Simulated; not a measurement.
Records of electronic-structure calculations.

```cif
data_mows4
_symmetry_space_group_name_H-M 'P 1'
_symmetry_Int_Tables_number 1
_cell_length_a 3.1255
_cell_length_b 3.1255
_cell_length_c 48.8325
_cell_angle_alpha 90.000
_cell_angle_beta 90.000
_cell_angle_gamma 120.000
_cell_volume 413.11
loop_
_atom_site_label
_atom_site_type_symbol
_atom_site_fract_x
_atom_site_fract_y
_atom_site_fract_z
_atom_site_occupancy
S1 S 0.33333 0.66667 0.40649 1
Mo2 Mo 0.00000 0.00000 0.43826 1
S3 S 0.33333 0.66667 0.47004 1
S4 S 0.66667 0.33333 0.52956 1
W5 W 0.33333 0.66667 0.56156 1
S6 S 0.66667 0.33333 0.59351 1
_calc_subject 'The stack of 2H-MoS2 under 2H-WS2, shifted by a third of the diagonal between two gates'
_calc_method 'plane-wave DFT, LDA, built-in PAW (and 2 further levels or steps)'
_calc_program 'unnamed code'
_calc_settings_of_one_run 'cutoff 420 eV, 54×54×1 k-mesh, Fermi-Dirac occupations, smearing width 0.02585 eV, 2 layers, stack of 2H-MoS2 under 2H-WS2, shifted by a third of the diagonal, gates two, alike, added electrons 0, PAW set soft 2, distance from the layer to a gate 5 Å'
_calc_cost '13 runs, 52 min in all on 4 threads of Arm Neoverse V2, shared host (the runs of this entry)'
_calc_notes 'The program’s warnings: xc potential rough in thin density. Spin-orbit coupling is left out, which matters for the bands of elements this heavy.'
_calc_gap_with_uncharged_gates '1.25 eV'
_calc_gate_voltage_at_6x1e13_holes_per_cm2 '-2.95 V'
_calc_gate_voltage_at_11x1e13_electrons_per_cm2 '+4.56 V'
_calc_total_capacitance_near_9x1e13_electrons_per_cm2 '4.54 µF/cm²'
```

[Logs are printed without paths, hosts, clocks, repeated set-up lines and the standing remarks that a program may print on its own settings, such as how far it seeks lower states.]

[Hosts, paths, dates, database ids (printed as entryN), source tags and the programs' standing remarks are cut or masked in the printed files.]

[Maps of the electrostatic potential energy from the program leave out the sawtooth potential of an applied field or a dipole correction, so their vacuum need not be flat; planar profiles and work functions include it.]
